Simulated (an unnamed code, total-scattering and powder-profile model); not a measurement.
**Cell from a noisy scan: BaSc3**

Simulated profile: kinematic lines, pseudo-Voigt shape with a Gaussian part from the instrument and a Lorentzian part 0.9λ/(D cos θ) + 4ε tan θ from the sample; no absorption or asymmetry.

Set-up: Cu Kα1+Kα2 X-rays, λ = 1.5406 Å (Kα1); 10° to 90° in steps of 0.01°; instrument width H² = U tan²θ + V tan θ + W with U = 0.0259, V = -0.00635, W = 0.00942 deg²; strongest peak 30000 counts, Poisson noise, background 5 % of it at low angle. The phase is pure BaSc3. The structure is made up (other elements in a known structure type) and was relaxed with DFT (PBE) in that symmetry; it need not be stable. Peaks picked from the smoothed scan:

```csv
2θ (°),height,FWHM (°)
17.919,38.3,0.112
25.440,29.4,0.131
31.284,100.0,0.148
36.278,45.6,0.164
40.735,13.2,0.181
44.819,9.7,0.188
52.231,24.2,0.213
55.663,5.7,0.242
58.961,3.6,0.256
62.151,24.2,0.164
62.314,12.8,0.046
65.243,6.6,0.172
68.269,2.1,0.175
71.237,3.6,0.193
76.998,2.5,0.192
79.832,2.5,0.188
82.638,1.6,0.213
85.424,6.9,0.201
85.680,3.6,0.078
88.211,6.5,0.196
88.480,3.2,0.107
```

Picked widths are read at half the prominence, so those of peaks with close neighbours or at the end of the range are artefacts. Some picked peaks are Kα2 partners.

**Task.** Index the well-separated peaks and refine the cell.

On cubic axes (1/d² = (h² + k² + l²)/a²) the peaks free of neighbours at other d are 17.919° = 100, 25.440° = 110, 31.284° = 111, 36.278° = 200, 40.735° = 210, 44.819° = 211, 52.231° = 220, 55.663° = 221+300, 58.961° = 310, 62.151° = 311, 65.243° = 222, 68.269° = 320, 71.237° = 321, 76.998° = 400, 79.832° = 410+322, 82.638° = 411+330, 85.424° = 331, 88.211° = 420. Least squares on the picked positions gives a = 4.9496 Å, r.m.s. 0.0062° in 2θ. The other picked peaks are weak, overlap or lie at the end of the range, and are left out of the fit. Where Kα1 and Kα2 aren't resolved the maximum lies above the Kα1 position, which biases the cell low.

The simulation used a = 4.9498 Å in Pm-3m, with microstrain 0.0002; 18 lines above 0.2 % of the strongest lie in the range and 21 maxima were picked. The fitted edges miss the true ones by up to 0.0002 Å.

In the true structure no condition holds for general hkl: the lattice is primitive. The space group sets no further condition on zones or rows. Absences alone leave P23, Pm-3, P432, P-43m and Pm-3m; intensities must choose among them.

Cost of the run (unnamed code, cell relaxation, PBE, BaSc3, 4 atoms, k-mesh 6×6×6, cutoff 420 eV): 3.5 s of wall time on 4 threads of Arm Neoverse V2, shared host.

[Logs are printed without paths, hosts, clocks, repeated set-up lines and the standing remarks that a program may print on its own settings, such as how far it seeks lower states.]

[A formula made up here can match a known compound.]
